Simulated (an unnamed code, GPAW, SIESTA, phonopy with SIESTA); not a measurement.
## K3Ru (Fm-3m): frozen phonons in the unit cell

Wanted: relaxed cell and Γ modes of K3Ru (Fm-3m), from more than one program.

Program: the unnamed code. Level of theory: DFT LDA, scalar-relativistic, plane waves, PAW (first level). Results are calculated unless marked as measured.

The structure was built from a prototype and need not be the compound's stable phase.

### Step 1. The structure

The structure is cubic, space group Fm-3m (No. 225). The conventional cell has a = 9.590 Å, b = 9.590 Å, c = 9.590 Å, α = 90.00°, β = 90.00°, γ = 90.00°. Nearest to Ru lie 8 K at 4.15 Å. Nearest to K lie 8 K at 4.15 Å. K has 4 K at 4.15 Å and 4 Ru at 4.15 Å nearest. Farther neighbours are not listed.

### Step 2. A probe with smearing

A cheap run with smearing and empty bands tells whether the crystal has a gap, which sets the smearing width and the k meshes later on.

Input file input.yaml:

```yaml
crystal:
  lattice:
    - [-4.79513396, 0.0, 4.79513396]
    - [0.0, 4.79513396, 4.79513396]
    - [-4.79513396, 4.79513396, 0.0]
  atoms:
    - { symbol: Ru, position: [0.0, 0.0, 0.0] }
    - { symbol: K, position: [0.5, 0.5, 0.5] }
    - { symbol: K, position: [0.75, 0.75, 0.75] }
    - { symbol: K, position: [0.25, 0.25, 0.25] }
kpoints:
  mp_grid: { grid: [4, 4, 4] }
hamiltonian:
  xc: lda
scf:
  occupations: { method: gaussian, width: 0.1 }
output:
  forces: true
  stress: true
  eigenvalues: true
```

Started as:

```sh
$ dft run input.yaml --threads 2 --pin off --max-ram 5120MiB --backend cpu --events-out ev --progress --plain --runs-dir out
```

Numbers of over 12 decimals in the logs are rounded to 6 here.

What it wrote:

```text
Engine: dft, x86_64-unknown-linux-gnu
Pseudopotentials: kind: paw
Pseudopotential: Ru, paw, valence charge 16, recommended cutoff 420 eV (normal), Ru.paw
Pseudopotential: K, paw, valence charge 9, recommended cutoff 420 eV (normal), K.paw
Functional definition: SPW92
  exchange = slater_x
  correlation = pw_c
Crystal: 4 atoms, lattice volume = 220.512 Å³
Basis set: ecut = 420 eV, 4285 PW (Γ)
Bands: 26, of which v1, the nominal top of the filled ones, is band 22 counted from 1 (21 counted from 0)
Symmetry: 48 space group operations
Space group: Fm-3m (ITA 225), of the structure as read, at distance tolerance 6.0e-5 Å
k-points: 8 of 64
Non-local potential: Ru, projectors of the file, l = 0: 3, l = 1: 2, l = 2: 2, l = 3: 1
Non-local potential: K, projectors of the file, l = 0: 3, l = 1: 2, l = 2: 2
PAW form: soft (Blöchl's): semilocal exchange-correlation on the pseudo side does not see the compensation charge
[...]
E_smearing   = -0.118581  (= −TS)
  E_closure    = -0.000000  (closes the sum)
  Σ components = -10240.811368   (vs F -10240.811368, Δ=0.00e0)
--- Forces (eV/Å), atoms counted from 1 ---
  atom   1  Ru     0.00000000     0.00000000     0.00000000
  atom   2  K     -0.00000000    -0.00000000    -0.00000000
  atom   3  K      0.00000000    -0.00000000     0.00000000
  atom   4  K      0.00000000     0.00000000     0.00000000
  max |Σ_I F_I| component: 1.45e-18 eV/Å
--- Stress (GPa, compression-positive) ---
       -2.764695       0.000000       0.000000
        0.000000      -2.764695       0.000000
       -0.000000       0.000000      -2.764695
  P = ⅓ Tr σ = -2.7647 GPa (-27.647 kbar)
--- Band table (eV; the first three rows and the last of 8) ---
  k-point 0: bands = [... 18 lower, 2.3221, 2.3221, 2.3245, 2.3245, 4.4326, 4.4326, 4.4326, 5.0796]
  k-point 1: bands = [... 18 lower, 2.3188, 2.3188, 2.3605, 2.3605, 3.1164, 4.3332, 4.3332, 5.0891]
  k-point 2: bands = [... 18 lower, 2.3140, 2.3140, 2.3604, 2.4013, 2.4013, 4.2245, 4.2245, 5.1157]
  k-point 7: bands = [... 18 lower, 2.1904, 2.1904, 2.3838, 2.4098, 2.9538, 2.9538, 3.1713, 5.0466]
[key lines of the parts left out:]
SCF converged after 9 iterations
Free energy (F): -10240.811368 eV
Fermi energy:    2.430883 eV
```

Run time: 1.2 s. Hardware: 2 threads of Intel Xeon Platinum 8488C (Sapphire Rapids), shared host; peak memory 0.47 GiB.

Numbers from this step:

```yaml
pressure: -2.765 GPa
volume_per_atom: 55.13 Å³
gap_on_the_k_mesh: 0 eV
```

No gap opens on this mesh, so smearing is kept; the start stands at -2.8 GPa.

### Step 3. Relaxation

Harmonic phonons need atoms free of forces, and the cell at zero pressure is wanted, so the reference level first brings cell and atoms to rest.

Edit input.yaml of step 2 so:

```diff
@@ -11,3 +11,3 @@
 kpoints:
-  mp_grid: { grid: [4, 4, 4] }
+  mp_grid: { grid: [8, 8, 8] }
 hamiltonian:
@@ -20 +20,6 @@
   eigenvalues: true
+relax:
+  adjacent_minimum: "off"
+  f_tol: 0.005
+  max_steps: 80
+  cell: { stress_tol: 0.05 }
```

What it wrote:

```text
[...]
Crystal: 4 atoms, lattice volume = 220.512 Å³
Basis set: ecut = 420 eV, 4285 PW (Γ)
Bands: 26, of which v1, the nominal top of the filled ones, is band 22 counted from 1 (21 counted from 0)
Symmetry: 48 space group operations
[...]
k-points: 29 of 512
[...]
SCF iter   1: F=—  HF=-10240.816083 eV  |F-HF|=—  |Δ(HF+E_count)|=         —  Δρ=7.67e-3  dr2=1.03e-1  ethr=1.77e-3  ⟨swp⟩=6.3  Hψ=3259  notcnv=0
[...]
SCF iter   9: F=-10240.811589 eV  HF=-10240.811589 eV  |F-HF|=1.36e-9  |Δ(HF+E_count)|=   1.73e-8  Δρ=2.06e-6  dr2=4.54e-9  ethr=2.33e-10  ⟨swp⟩=5.3  Hψ=2706  notcnv=0
SCF 1 converged in 9 iterations: F = -10240.811589 eV  dr2 = 4.54e-9
[...]
relax step   1: F+E_penalty+E_count = -10240.81158876 eV  Δ(F+E_penalty+E_count) = +0.000e0 eV  max|allowed force component| = 1.012e-18 eV/Å  Δτ_max = 0.0000 Å  P = -2.759 GPa  Ω = 220.512 Å³  (9 SCF iters, dr2 threshold 1.00e-7 eV, accepted)
[...]
relax step   2: F+E_penalty+E_count = -10241.13932922 eV  Δ(F+E_penalty+E_count) = -3.277e-1 eV  max|allowed force component| = 7.979e-19 eV/Å  Δτ_max = 0.0000 Å  P = -2.809 GPa  Ω = 201.705 Å³  energy of the carried Pulay correction = +2.975e-4 eV  (8 SCF iters, dr2 threshold 4.00e-7 eV, accepted)
[...]
relax step   4: F+E_penalty+E_count = -10242.03329416 eV  Δ(F+E_penalty+E_count) = -3.936e-1 eV  max|allowed force component| = 5.204e-18 eV/Å  Δτ_max = 0.0000 Å  P = -2.048 GPa  Ω = 146.827 Å³  energy of the carried Pulay correction = +1.340e-3 eV  (7 SCF iters, dr2 threshold 4.00e-7 eV, accepted)
[...]
relax step   6: F+E_penalty+E_count = -10242.23902197 eV  Δ(F+E_penalty+E_count) = -5.193e-3 eV  max|allowed force component| = 1.677e-17 eV/Å  Δτ_max = 0.0000 Å  P = +0.184 GPa  Ω = 118.176 Å³  energy of the carried Pulay correction = +2.018e-3 eV  (6 SCF iters, dr2 threshold 4.00e-7 eV, accepted)
[...]
relax step   8: F+E_penalty+E_count = -10242.23854923 eV  Δ(F+E_penalty+E_count) = +1.244e-3 eV  max|allowed force component| = 1.156e-17 eV/Å  Δτ_max = 0.0000 Å  P = -0.010 GPa  Ω = 119.671 Å³  stress off target by 1.05e-2 GPa  SCF on the basis re-selected at this cell (its energy is not comparable with the rows above)  (6 SCF iters)
basis re-selected at this cell: Δ(F+E_penalty+E_count) = +1.244e-3 eV, ΔP = -0.002 GPa vs the last step (what re-selecting the basis moved, of the pressure what is left beyond the Pulay correction that the steps carried, after the strain that the cell walked since its last selection, with what the two solves' SCF thresholds leave and, on support functions, any second-order correction that the steps lacked; it is no measure of the basis error at this ecutwfc). The dense FFT grid was sized anew with the basis: this SCF ran on 40×40×40 points, the steps before it on 48×48×48, so part of this shift can come from that change (see relax.cell in the input reference). [rest of the remark cut]
SCF converged after 6 iterations
Free energy (F): -10242.238549 eV
[...]
Internal energy: -10242.150637 eV  (E = F + TS)
E sigma→0 (E₀):  -10242.194593 eV
Entropy (-TS):   -0.087912 eV (-21.978 meV/atom)
Fermi energy:    6.615189 eV
[...]
--- Stress (GPa, compression-positive) ---
       -0.010493       0.000000      -0.000000
       -0.000000      -0.010493       0.000000
       -0.000000       0.000000      -0.010493
  P = ⅓ Tr σ = -0.0105 GPa (-0.105 kbar)
--- Band table (eV; the first three rows and the last of 29) ---
  k-point 0: bands = [... 18 lower, 6.2015, 6.5197, 6.5197, 6.5197, 8.9786, 8.9786, 8.9786, 10.2644]
  k-point 1: bands = [... 18 lower, 6.2400, 6.4917, 6.5247, 6.5247, 8.6485, 8.9089, 8.9089, 10.3962]
  k-point 2: bands = [... 18 lower, 6.3329, 6.4384, 6.5408, 6.5408, 7.9127, 8.7777, 8.7777, 10.6029]
  k-point 28: bands = [... 18 lower, 6.2351, 6.2351, 6.5642, 6.6201, 7.8287, 7.8287, 8.4770, 10.0920]
--- Relaxed structure (7 steps of the walk, 7 accepted, 1 SCFs on fresh bases) ---
  F+E_penalty+E_count = -10242.23854923 eV   max|allowed force component| = 1.156e-17 eV/Å   (the final SCF, on the basis selected at the relaxed cell)
  cell:  # Å, volume = 119.6712 Å³
    - [-3.911289, 0, 3.911289]
    - [0, 3.911289, 3.911289]
    - [-3.911289, 3.911289, 0]
  atoms:
    - { symbol: Ru, position: [0, 0, 0] }
    - { symbol: K, position: [0.5, 0.5, 0.5] }
    - { symbol: K, position: [0.75, 0.75, 0.75] }
    - { symbol: K, position: [0.25, 0.25, 0.25] }
```

Wall time 23 s (2 threads); peak memory 0.58 GiB; 44 s of CPU time.

Relaxation path:

```csv
step,energy less that of the first step (eV),largest force component (eV/Å),pressure (GPa),volume (Å³)
1,0.0000,0.0000,-2.76,220.51
2,-0.3277,0.0000,-2.81,201.70
3,-0.8282,0.0000,-2.68,172.82
4,-1.2217,0.0000,-2.05,146.83
5,-1.4222,0.0000,-0.46,123.58
6,-1.4274,0.0000,0.18,118.18
7,-1.4282,0.0000,-0.01,119.67
8*,-1.4270,0.0000,-0.01,119.67
```

Relaxation steps marked * repeat the geometry before them on a plane-wave basis chosen anew for their cell, so energy and pressure can jump there.

Forces are held to the 48 operations that the run works with; a distortion that breaks them can't arise in this run.

```csv
cell as run,before,after,change
a (Å),6.781,5.531,-18.4 %
b (Å),6.781,5.531,-18.4 %
c (Å),6.781,5.531,-18.4 %
volume (Å³/atom),55.13,29.92,-45.7 %
```

Numbers from this step:

```
pressure        : -0.01049 GPa
volume per atom : 29.92 Å³
```

### Step 4. Relaxing the cell and atoms

The relaxed cell has no gap, so the search is taken up again with smearing on a denser mesh.

input.yaml, the sections that differ from step 3:

```yaml
crystal:
  lattice:
    - [-3.9112891969, 0.0, 3.9112891969]
    - [0.0, 3.9112891969, 3.9112891969]
    - [-3.9112891969, 3.9112891969, 0.0]
  atoms:
    - { symbol: Ru, position: [0.0, 0.0, 0.0] }
    - { symbol: K, position: [0.5, 0.5, 0.5] }
    - { symbol: K, position: [0.75, 0.75, 0.75] }
    - { symbol: K, position: [0.25, 0.25, 0.25] }
kpoints:
  mp_grid: { grid: [10, 10, 10] }
output:
  forces: true
  stress: true
  eigenvalues: true
  write_density: true
  write_potential: true
  elf: true
  volumetric_format: npy
# hamiltonian, scf, relax: as in step 3
```

What it wrote:

```text
[...]
Crystal: 4 atoms, lattice volume = 119.671 Å³
Basis set: ecut = 420 eV, 2277 PW (Γ)
Bands: 26, of which v1, the nominal top of the filled ones, is band 22 counted from 1 (21 counted from 0)
Symmetry: 48 space group operations
[...]
k-points: 47 of 1000
[...]
SCF iter   1: F=—  HF=-10242.251214 eV  |F-HF|=—  |Δ(HF+E_count)|=         —  Δρ=9.68e-3  dr2=7.30e-2  ethr=1.77e-3  ⟨swp⟩=5.7  Hψ=5139  notcnv=0
[...]
SCF iter   7: F=-10242.238437 eV  HF=-10242.238437 eV  |F-HF|=3.96e-9  |Δ(HF+E_count)|=   9.40e-8  Δρ=2.74e-6  dr2=9.18e-9  ethr=2.33e-10  ⟨swp⟩=8.1  Hψ=7756  notcnv=0
SCF 1 converged in 7 iterations: F = -10242.238437 eV  dr2 = 9.18e-9
[...]
relax step   1: F+E_penalty+E_count = -10242.23843701 eV  Δ(F+E_penalty+E_count) = +0.000e0 eV  max|allowed force component| = 3.759e-18 eV/Å  Δτ_max = 0.0000 Å  P = -0.015 GPa  Ω = 119.671 Å³  (7 SCF iters, dr2 threshold 1.00e-7 eV, accepted)
[...]
eigensolver tolerance schedule: the retry pair's looser diagonalisation over-reported the residual by 59401.26 of it (diagonalisation noise at an unbounded share of the residual, at the tolerance the schedule requests for it); recorded, not acted on — ethr = c·dr2/N_el stays at c = 1.0e-1
[...]
SCF 2 converged in 9 iterations: F = -10242.238437 eV  dr2 = 1.01e-14
relax step   2: F+E_penalty+E_count = -10242.23843701 eV  Δ(F+E_penalty+E_count) = -1.472e-9 eV  max|allowed force component| = 4.915e-18 eV/Å  Δτ_max = 0.0000 Å  P = -0.015 GPa  Ω = 119.671 Å³  stress off target by 1.49e-2 GPa  SCF on the basis re-selected at this cell (its energy is not comparable with the rows above)  (9 SCF iters)
basis re-selected at this cell: Δ(F+E_penalty+E_count) = -1.472e-9 eV, ΔP = -0.000 GPa vs the last step (what re-selecting the basis moved, of the pressure what is left beyond the Pulay correction that the steps carried, after the strain that the cell walked since its last selection, with what the two solves' SCF thresholds leave and, on support functions, any second-order correction that the steps lacked; it is no m [...]
SCF converged after 9 iterations
Free energy (F): -10242.238437 eV
[...]
Internal energy: -10242.151055 eV  (E = F + TS)
E sigma→0 (E₀):  -10242.194746 eV
Entropy (-TS):   -0.087382 eV (-21.846 meV/atom)
Fermi energy:    6.616610 eV
[...]
--- Stress (GPa, compression-positive) ---
       -0.014901       0.000000       0.000000
        0.000000      -0.014901      -0.000000
        0.000000       0.000000      -0.014901
  P = ⅓ Tr σ = -0.0149 GPa (-0.149 kbar)
--- Band table (eV; the first three rows and the last of 47) ---
  k-point 0: bands = [... 18 lower, 6.2023, 6.5208, 6.5208, 6.5208, 8.9787, 8.9787, 8.9787, 10.2647]
  k-point 1: bands = [... 18 lower, 6.2274, 6.5022, 6.5240, 6.5240, 8.7597, 8.9318, 8.9318, 10.3526]
  k-point 2: bands = [... 18 lower, 6.2934, 6.4600, 6.5340, 6.5340, 8.2334, 8.8305, 8.8305, 10.5409]
  k-point 46: bands = [... 18 lower, 6.1731, 6.3074, 6.5641, 6.6207, 7.5480, 8.1382, 8.5321, 10.0670]
--- Relaxed structure (1 steps of the walk, 1 accepted, 1 SCFs on fresh bases) ---
[...]
cell:  # Å, volume = 119.6712 Å³
    - [-3.9112891969, 0.0, 3.9112891969]
    - [0.0, 3.9112891969, 3.9112891969]
    - [-3.9112891969, 3.9112891969, 0.0]
  atoms:
    - { symbol: Ru, position: [0.0, 0.0, 0.0] }
    - { symbol: K, position: [0.5, 0.5, 0.5] }
    - { symbol: K, position: [0.75, 0.75, 0.75] }
    - { symbol: K, position: [0.25, 0.25, 0.25] }
```

The job ended after 6 s (2 threads; peak memory 0.5 GiB).

Little changed from the start: no atom moved by 0.005 Å and no cell edge by 0.1 %.

Numbers from this step:

```
pressure : -0.01490 GPa
```

### Step 5. Tight relaxation

Linear response wants forces and stress near zero, so the relaxation is tightened. Mesh or smearing change with it, which can move the cell a little.

input.yaml, the sections that differ from step 4:

```yaml
scf:
  occupations: { method: methfessel_paxton, width: 0.15 }
output:
  forces: true
  stress: true
  eigenvalues: true
relax:
  adjacent_minimum: "off"
  f_tol: 0.001
  max_steps: 60
  cell: { stress_tol: 0.01 }
# crystal, kpoints, hamiltonian: as in step 4
```

What it wrote:

```text
[...]
Crystal: 4 atoms, lattice volume = 119.671 Å³
Basis set: ecut = 420 eV, 2277 PW (Γ)
Bands: 26, of which v1, the nominal top of the filled ones, is band 22 counted from 1 (21 counted from 0)
Symmetry: 48 space group operations
[...]
k-points: 47 of 1000
[...]
SCF iter   1: F=—  HF=-10242.216617 eV  |F-HF|=—  |Δ(HF+E_count)|=         —  Δρ=1.08e-2  dr2=8.51e-2  ethr=1.77e-3  ⟨swp⟩=5.4  Hψ=5036  notcnv=0
[...]
SCF iter   7: F=-10242.202086 eV  HF=-10242.202086 eV  |F-HF|=3.11e-9  |Δ(HF+E_count)|=   5.47e-8  S|Δr|=    0.00e0  Δρ=2.73e-6  dr2=9.88e-9  ethr=2.33e-10  ⟨swp⟩=4.9  Hψ=5267  notcnv=0
SCF 1 converged in 7 iterations: F = -10242.202086 eV  dr2 = 9.88e-9
[...]
relax step   1: F+E_penalty+E_count = -10242.20208589 eV  Δ(F+E_penalty+E_count) = +0.000e0 eV  max|allowed force component| = 2.602e-18 eV/Å  Δτ_max = 0.0000 Å  P = -0.043 GPa  Ω = 119.671 Å³  (7 SCF iters, dr2 threshold 1.00e-7 eV, accepted)
[...]
relax step   2: F+E_penalty+E_count = -10242.20211915 eV  Δ(F+E_penalty+E_count) = -3.326e-5 eV  max|allowed force component| = 1.995e-17 eV/Å  Δτ_max = 0.0000 Å  P = -0.026 GPa  Ω = 119.537 Å³  energy of the carried Pulay correction = +4.266e-6 eV  (5 SCF iters, dr2 threshold 4.64e-9 eV, accepted)
[...]
relax step   4: F+E_penalty+E_count = -10242.20213304 eV  Δ(F+E_penalty+E_count) = +9.891e-6 eV  max|allowed force component| = 1.937e-17 eV/Å  Δτ_max = 0.0000 Å  P = -0.000 GPa  Ω = 119.328 Å³  stress off target by 4.85e-5 GPa  SCF on the basis re-selected at this cell (its energy is not comparable with the rows above)  (6 SCF iters)
[...]
SCF converged after 6 iterations
Stability not checked: this state was not tested for a lower state beside it, because cold or Methfessel-Paxton smearing, or corrected tetrahedra, fill the levels in a way that the test cannot read (fill_not_monotonic; see scf.lower_state_search)
Free energy (F): -10242.202133 eV
[...]
Internal energy: -10242.168266 eV  (E = F + TS)
E sigma→0 (E₀):  -10242.193666 eV
Entropy (-TS):   -0.033867 eV (-8.467 meV/atom)
Fermi energy:    6.629096 eV
[...]
--- Stress (GPa, compression-positive) ---
       -0.000049      -0.000000      -0.000000
       -0.000000      -0.000049       0.000000
       -0.000000       0.000000      -0.000049
  P = ⅓ Tr σ = -0.0000 GPa (-0.000 kbar)
--- Band table (eV; the first three rows and the last of 47) ---
  k-point 0: bands = [... 18 lower, 6.2225, 6.5404, 6.5404, 6.5404, 9.0066, 9.0066, 9.0066, 10.2937]
  k-point 1: bands = [... 18 lower, 6.2478, 6.5217, 6.5435, 6.5435, 8.7883, 8.9595, 8.9595, 10.3822]
  k-point 2: bands = [... 18 lower, 6.3142, 6.4794, 6.5534, 6.5534, 8.2630, 8.8577, 8.8577, 10.5714]
  k-point 46: bands = [... 18 lower, 6.1925, 6.3276, 6.5866, 6.6394, 7.5768, 8.1685, 8.5658, 10.0987]
--- Relaxed structure (3 steps of the walk, 3 accepted, 1 SCFs on fresh bases) ---
[...]
cell:  # Å, volume = 119.3282 Å³
    - [-3.907548, 0, 3.907548]
    - [0, 3.907548, 3.907548]
    - [-3.907548, 3.907548, 0]
  atoms:
    - { symbol: Ru, position: [0, 0, 0] }
    - { symbol: K, position: [0.5, 0.5, 0.5] }
    - { symbol: K, position: [0.75, 0.75, 0.75] }
    - { symbol: K, position: [0.25, 0.25, 0.25] }
```

Wall time 9.7 s (2 threads); peak memory 0.5 GiB; 19 s of CPU time.

Little changed from the start: no atom moved by 0.005 Å and no cell edge by 0.1 %.

Numbers from this step:

* pressure: -4.85e-5 GPa
* volume per atom: 29.83 Å³

The pressure is down to 4.9e-5 GPa, small enough for phonons.

(Continued in part 2 of 2.)

[Host names and launcher messages were left out of these logs when they were recorded.]

[Logs are printed without paths, hosts, clocks, repeated set-up lines and the standing remarks that a program may print on its own settings, such as how far it seeks lower states.]

[Hosts, paths, dates, database ids (printed as entryN), source tags and the programs' standing remarks are cut or masked in the printed files.]
